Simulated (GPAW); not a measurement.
### 1T-NbSSe monolayer: simulated STM images

The cell holds 3 atoms: 1 Se, 1 Nb and 1 S. Its edges and angles: a = 3.431 Å, b = 3.431 Å, c = 19.203 Å, α = 90.0°, β = 90.0°, γ = 120.0°. Vacuum lies along c.

```xyz
3
Lattice="3.4308 0.0000 0.0000 -1.7154 2.9712 0.0000 0.0000 0.0000 19.2030" Properties=species:S:1:pos:R:3
Se    1.7154    0.9904    8.0000
Nb    0.0000    0.0000    9.7123
S     0.0000    1.9808   11.2030
```

```yaml
method: GPAW, PAW setups; slab in vacuum (and 1 further level or step)
program: GPAW 26.7.0
settings_of_one_run: mode pw, cutoff 400 eV, PBE, k mesh (9, 9), fermi-dirac smearing, smearing width 0.05 eV, nbands 160, dipole on, probe 5.8 Å, height 3.5 Å, vac 8 Å, STM (-1, 1) V
cost: 3 runs, 5.2 min in all on 1 thread of Arm Neoverse V1, shared host (the runs of this entry)
notes: The images are of Tersoff-Hamann type: an s-wave tip, no tip-sample forces, heights closer than in a microscope. The relaxation of atoms and cell ran in a fully periodic cell without the dipole layer, so the atoms of this polar layer felt a small spurious field. The cell holds an odd number of electrons, so without spin polarisation it must come out metallic and without a moment, whatever its true state. The layer’s cell and atoms come from the relaxation; spin-orbit coupling and temperature are left out.
work_function_upper_and_lower_face: 5.344 and 4.949 eV
dipole_along_the_normal: -0.0222 e Å
corrugation_at_minus_1_v: 0.597 Å
corrugation_at_1_v: 0.197 Å
```

The corrugation at constant current is largest at -1 V, where the tip height varies by 0.60 Å over the cell. Negative sample bias images filled states, positive bias empty ones. The two faces differ by 0.40 eV, the step that the slab's dipole makes (e p/(ε0 A) gives 0.39 eV), so the dipole layer is needed.

[Logs are printed without paths, hosts, clocks, repeated set-up lines and the standing remarks that a program may print on its own settings, such as how far it seeks lower states.]

[Hosts, paths, dates, database ids (printed as entryN), source tags and the programs' standing remarks are cut or masked in the printed files.]
